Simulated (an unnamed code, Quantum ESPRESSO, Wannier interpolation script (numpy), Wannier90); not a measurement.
# 1 ML Fe on Ta(001), 1 substrate layers: intrinsic Hall effects, part 2 of 3

Wanted: a Wannier model of 1 ML Fe on Ta(001), 1 substrate layers with spin–orbit coupling, checked against the run, and its Hall response.

unnamed code; PBE, plane waves, spinors with spin–orbit coupling; Wannier interpolation.

So far. Step 2 (Self-consistent run): The run ends ferrimagnetic, in the typed pattern. Step 3 (The Wannier set): The run wrote the overlaps, projections and energies for the next step.

## Step 4: Berry-phase sums

Level of this step: Wannier interpolation of PBE plane-wave DFT on spinors with spin-orbit coupling, norm-conserving fully relativistic potentials; rigid bands, intrinsic parts; majority spin along the axis (Wannier interpolation script (numpy)).

The Berry curvature peaks sharply where spin–orbit coupling splits states near the Fermi energy, so the sum is repeated on finer meshes, and a temperature smooths the occupation step.

A script picks the subspace from the projections, lowers the spread by a short descent, and takes spin and orbital operators from the orthonormalised projections. Pairs of states closer than 0.02 eV are damped in the spin and orbital sums (the key broadening serves the optics alone). Meshes are rounded to multiples of the Wannier mesh, and the results are averaged over the point group, which imposes its zeros and equalities. The tops of the windows are set anew from the energies on the Wannier mesh. The cell holds 15.3 Å along the normal, vacuum included. Logs give S/cm of that cell; tables and results give the sheet's conductance, and components with a current or field along the normal have no meaning. The axis is that of the majority spin, which the programs print as a positive magnetization.

Contents of berry.in:

```
seed = w
model = projections
fermi_energy = 0.05249
temperature = 300
threads = 2
electrons = 13
moments = -0.000 -0.000 -0.587  0.000 0.000 2.466
meshes = 48 48 1  104 104 1  160 160 1
reduce_mesh = true
outer_window = -6.12 38.04
frozen_window = -6.12 3.05
subspace_iterations = 15
spread_steps = 150
start = atomic
broadening = 0.1
plane = -0.5 -0.5 -0.0  1 0 0  0 1 0
plane_points = 61
node_window = 0.2
node_mesh = 14
tight_binding_limit = true
bands_file = bands.tsv
path = 0 0 0  0 0.5 0  0.5 0.5 0  0 0 0
check_window = 1.5
```

On the command line:

```console
$ python berry.py berry.in
```

The program printed:

```text
Wannier interpolation of Berry-phase quantities

 bands 225, functions 36, k-points 16 (4 4 1), neighbours 6
 states in the outer window: 174 to 208; frozen: 21 to 24
 subspace: Omega_I = 32.5647 A^2 after 15 iterations; least singular value of the projections 1.14e-01; spread descent 44 steps; share on the trial orbitals 0.9551
 total spread 45.8693 A^2
   n      centre (A)                     spread (A^2)
   1    0.0000    0.0000    7.8638     1.2089
   2    0.0000    0.0000    7.8656     1.1985
   3    0.0000    0.0000    5.6594     1.8091
   4    0.0000    0.0000    5.6804     1.7344
   5    0.0000    0.0000    6.3939     1.9818
   6    0.0000    0.0000    6.4005     1.9653
[...]
sums are averaged over 8 operations of the point group (4 with time reversal)
 Fermi level of the model for 13 electrons at 300 K: 0.0446 eV (-8 meV from the typed one)

 bands on the path within 1.5 eV of the Fermi level: miss against the run's own, r.m.s. 22.7 meV, largest 108 meV (866 levels)
 model ready after 7 s

 anomalous Hall conductivity at the Fermi level (S/cm)
   mesh            T = 0: yz          zx          xy    |  T: yz          zx          xy       seconds   points summed
   48   48    1          0.0         0.0        33.1  |         0.0         0.0       -32.6       2.7      2304
  104  104    1          0.0         0.0         9.2  |         0.0         0.0       -36.2       2.0      1680
  160  160    1          0.0         0.0         3.7  |         0.0         0.0       -37.7       4.3      3696
 mesh 48 48 1: spin Hall z:xy x:yz y:zx     -61.7     -12.4     -51.4; orbital     916.6     -61.4     624.4; Nernst   0.000   0.000  -2.550
 mesh 104 104 1: spin Hall z:xy x:yz y:zx     -61.8     -12.4     -49.7; orbital     916.3     -61.6     624.3; Nernst   0.000   0.000  -2.494
 mesh 160 160 1: spin Hall z:xy x:yz y:zx     -61.9     -12.4     -49.7; orbital     916.4     -61.6     623.9; Nernst   0.000   0.000  -2.507
 without the off-diagonal position elements, mesh 104 104 1, at T:         0.0         0.0       -36.0
 largest part removed by the averaging on the shifted mesh 48 48 1 (noise of model and mesh): ahc 0, shc 8, ohc 7

 at the Fermi level, T = 300 K: states below 13.000, density of states 3.739 /eV a cell
 anomalous Nernst conductivity yz zx xy (A/(m K)):     0.000     0.000    -2.507
 plasma energies xx yy zz (eV):    1.827    1.827    0.000
 spin moment of the model (muB):    0.000    0.000    1.712
 orbital moment about the atoms (muB):   0.0000   0.0000   0.2513
 spin Hall conductivity ((hbar/e) S/cm); rows current, columns field
   x         0.0        0.0        0.0
             0.0        0.0      -12.4
             0.0       49.7        0.0
   y         0.0        0.0       12.4
             0.0        0.0        0.0
           -49.7        0.0        0.0
   z         0.0      -61.9        0.0
            61.9        0.0        0.0
             0.0        0.0        0.0
 orbital (atom-centred) Hall conductivity ((hbar/e) S/cm); rows current, columns field
   x         0.0        0.0        0.0
             0.0        0.0      -61.6
             0.0     -623.9        0.0
   y         0.0        0.0       61.6
             0.0        0.0        0.0
           623.9        0.0        0.0
   z         0.0      916.4        0.0
          -916.4        0.0        0.0
             0.0        0.0        0.0
 Berry curvature dipole D_ab:   0.0000   0.0013   0.0000  -0.0013   0.0000   0.0000   0.0000   0.0000   0.0000

[...]
curvature map on 61 x 61 points: largest |Omega| x y z (A^2)        6.8        6.8       75.8

 touching points of neighbouring bands within 0.2 eV: 0 found (1 s; the search isn't exhaustive)
    k (fractional)              lower band  E-EF (eV)  Chern number

 done after 21 s
```

Run time: 21 s. Hardware: 2 threads of Arm Neoverse V2, shared host; peak memory 0.41 GiB; 32 s of CPU time.

The model follows the run's bands within 1.5 eV of the Fermi energy to 23 meV r.m.s. and 108 meV at worst, inside the 50 and 400 meV that were set as limits.

Wannier model against the run's bands. Electronic bands along the path, in eV, zero at the Fermi level of the self-consistent run; # counts the bands kept:

```
          point    #10    #11    #12    #13    #14   #15   #16   #17
              Γ  -1.19  -0.34  -0.28  -0.20  -0.03  0.12  0.37  0.74
0.53 of the way  -0.75  -0.72  -0.50  -0.36   0.15  0.20  0.42  1.21
              X  -0.92  -0.89  -0.86  -0.83   0.18  0.98  1.03  1.04
0.53 of the way  -1.44  -0.60  -0.19  -0.16  -0.10  0.82  0.88  1.04
              M  -1.29  -0.43  -0.29   0.13   0.23  1.01  1.34  1.45
0.47 of the way  -1.26  -1.04  -0.22   0.15   0.24  0.49  0.55  0.85
              Γ  -1.19  -0.34  -0.28  -0.20  -0.03  0.12  0.37  0.74
```

The same for DFT:

```
point    #10    #11    #12    #13    #14   #15   #16   #17
    Γ  -1.19  -0.34  -0.28  -0.20  -0.03  0.12  0.37  0.74
    X  -0.92  -0.89  -0.86  -0.83   0.18  0.98  1.03  1.04
    M  -1.29  -0.43  -0.29   0.13   0.23  1.01  1.34  1.45
    Γ  -1.19  -0.34  -0.28  -0.20  -0.03  0.12  0.37  0.74
```

On the meshes from coarse to fine the Hall conductance at 300 K reads -0.129, -0.143 and -0.149 e²/h. The last step changes it by about 4 %.

On the meshes from coarse to fine the spin Hall component z:xy at 300 K reads -0.244, -0.245 and -0.245 (hbar/e) e²/h. The last step changes it by under 1 %, so at the Fermi energy the sum has settled for this model.

T = 300 K, mesh [160, 160, 1]. Table of anomalous Hall conductivity, xy by shift of the Fermi energy, zero at the neutral filling:

shift of the Fermi energy (eV), anomalous Hall conductivity, xy (e²/h) and a bar from the least value:
```
    -1.50       0.45 #########
    -1.35      -0.14 ######
    -1.20      -1.47 
    -1.05      -0.36 #####
    -0.95       0.35 #########
    -0.80       0.05 #######
    -0.65       0.71 ##########
    -0.50      -0.73 ###
    -0.35      -0.56 ####
    -0.20      -0.53 ####
    -0.05      -1.08 ##
     0.00      -0.15 ######
     0.05       0.36 #########
     0.20      -0.27 ######
     0.35       1.21 #############
     0.50       4.88 ##############################
     0.65       1.03 ############
     0.80       0.30 ########
     0.95       1.92 ################
     1.05       2.23 #################
     1.20       3.13 ######################
     1.35       1.27 #############
     1.50      -0.87 ###
```

T = 300 K, mesh [160, 160, 1]. Spin Hall conductivity, z:xy against shift of the Fermi energy, zero at the neutral filling:

```
shift of the Fermi energy (eV)  spin Hall conductivity, z:xy ((hbar/e) e²/h)
                         -1.50                                         0.234
                         -1.35                                          0.37
                         -1.20                                         0.716
                         -1.05                                         0.064
                         -0.95                                         0.348
                         -0.80                                         0.362
                         -0.65                                         0.191
                         -0.50                                        -0.516
                         -0.35                                        -0.278
                         -0.20                                        -0.593
                         -0.05                                         -0.11
                          0.00                                        -0.245
                          0.05                                        -0.391
                          0.20                                         -1.27
                          0.35                                         -1.78
                          0.50                                         -1.24
                          0.65                                         -0.04
                          0.80                                         0.217
                          0.95                                        -0.279
                          1.05                                        -0.398
                          1.20                                        -0.458
                          1.35                                         0.127
                          1.50                                          0.43
```

The orbital current is built from atom-centred L of all projected shells; its size, and at times its sign, hang on that choice and on the model.

T = 300 K, mesh [160, 160, 1]. The orbital Hall conductivity, z:xy by shift of the Fermi energy, zero at the neutral filling:

shift of the Fermi energy (eV), orbital Hall conductivity, z:xy ((hbar/e) e²/h) and a bar from the least value:
```
    -1.50       2.79 ###
    -1.35       3.15 #######
    -1.20       2.91 ####
    -1.05       3.03 ######
    -0.95       3.66 #############
    -0.80       3.60 ############
    -0.65       2.84 ###
    -0.50       2.88 ####
    -0.35       3.67 #############
    -0.20       3.36 #########
    -0.05       3.68 #############
     0.00       3.63 ############
     0.05       3.46 ##########
     0.20       4.07 #################
     0.35       4.37 ####################
     0.50       4.61 #######################
     0.65       4.54 ######################
     0.80       4.27 ###################
     0.95       4.73 ########################
     1.05       5.24 ##############################
     1.20       4.16 ##################
     1.35       2.52 
     1.50       3.20 #######
```

Sign(Ω) log10(1 + |Ω|/Å²), Ω along z of the filled states over k along [1.0, 0.0, 0.0] and k along [0.0, 1.0, 0.0].

Ten even steps from '_' (-1.34) to '@' (1.05), each cell a mean:
```
++++++____--**********************************++--____++**++
++++----::....++****++****************++****++::..::----++++
..::--==++++--::++==++################++==++::--++++==::::__
..::::**++******@@%%%%################%%%%@@******++**::::..
++--__++**********####************########**********++__--++
****==::****************************##**##**********::==****
******++@@%%******####++************++######****%%@@++******
****++==%%####****##%%##++========++##%%##****####@@==++****
******##%%##****++++##@@%%**####**@@@@##==++****##%%##******
****########******++==##@@##====**%%##====********######****
******######******++--##**--------**##--==********######****
******######******++--##**--------**##--==********######****
****########******++==##%%**====**%%##====********######****
******##%%######++++##@@%%**####**%%@@##==++**####%%##******
****++==@@##########%%##==--------==**%%########%%@@==++****
******++@@%%****####**==++++++++++++==##########%%@@++******
****==::********************************##********##::==****
++--__++**********####**************####%%##**##****++__--++
..::::**++******@@%%%%################%%%%@@******++**::::..
..::::==++++--::++==++################++==++::--++++==::::..
**++----::..::++****++****************++****++....::----++**
++++++____--**********************************++--____++****
```
Columns: k along [1.0, 0.0, 0.0] from -0.5 to 0.5; rows upwards: k along [0.0, 1.0, 0.0] from -0.5 to 0.5.

(Part 2 of 3 ends here.)

[Logs and program files are shortened in this print: banners, set-up blocks, solver, clock and traceback lines can be left out without a mark of their own.]

[Logs are printed without paths, hosts, clocks, repeated set-up lines and the standing remarks that a program may print on its own settings, such as how far it seeks lower states.]

[Hosts, paths, dates, database ids (printed as entryN), source tags and the programs' standing remarks are cut or masked in the printed files.]

[Where a cell is said to come from a database of computed structures, the database is the Materials Project.]

[Lattice constants of own cells that a recipe calls measured were typed without a cited source.]

[This study's Quantum ESPRESSO runs used version 7.5.]
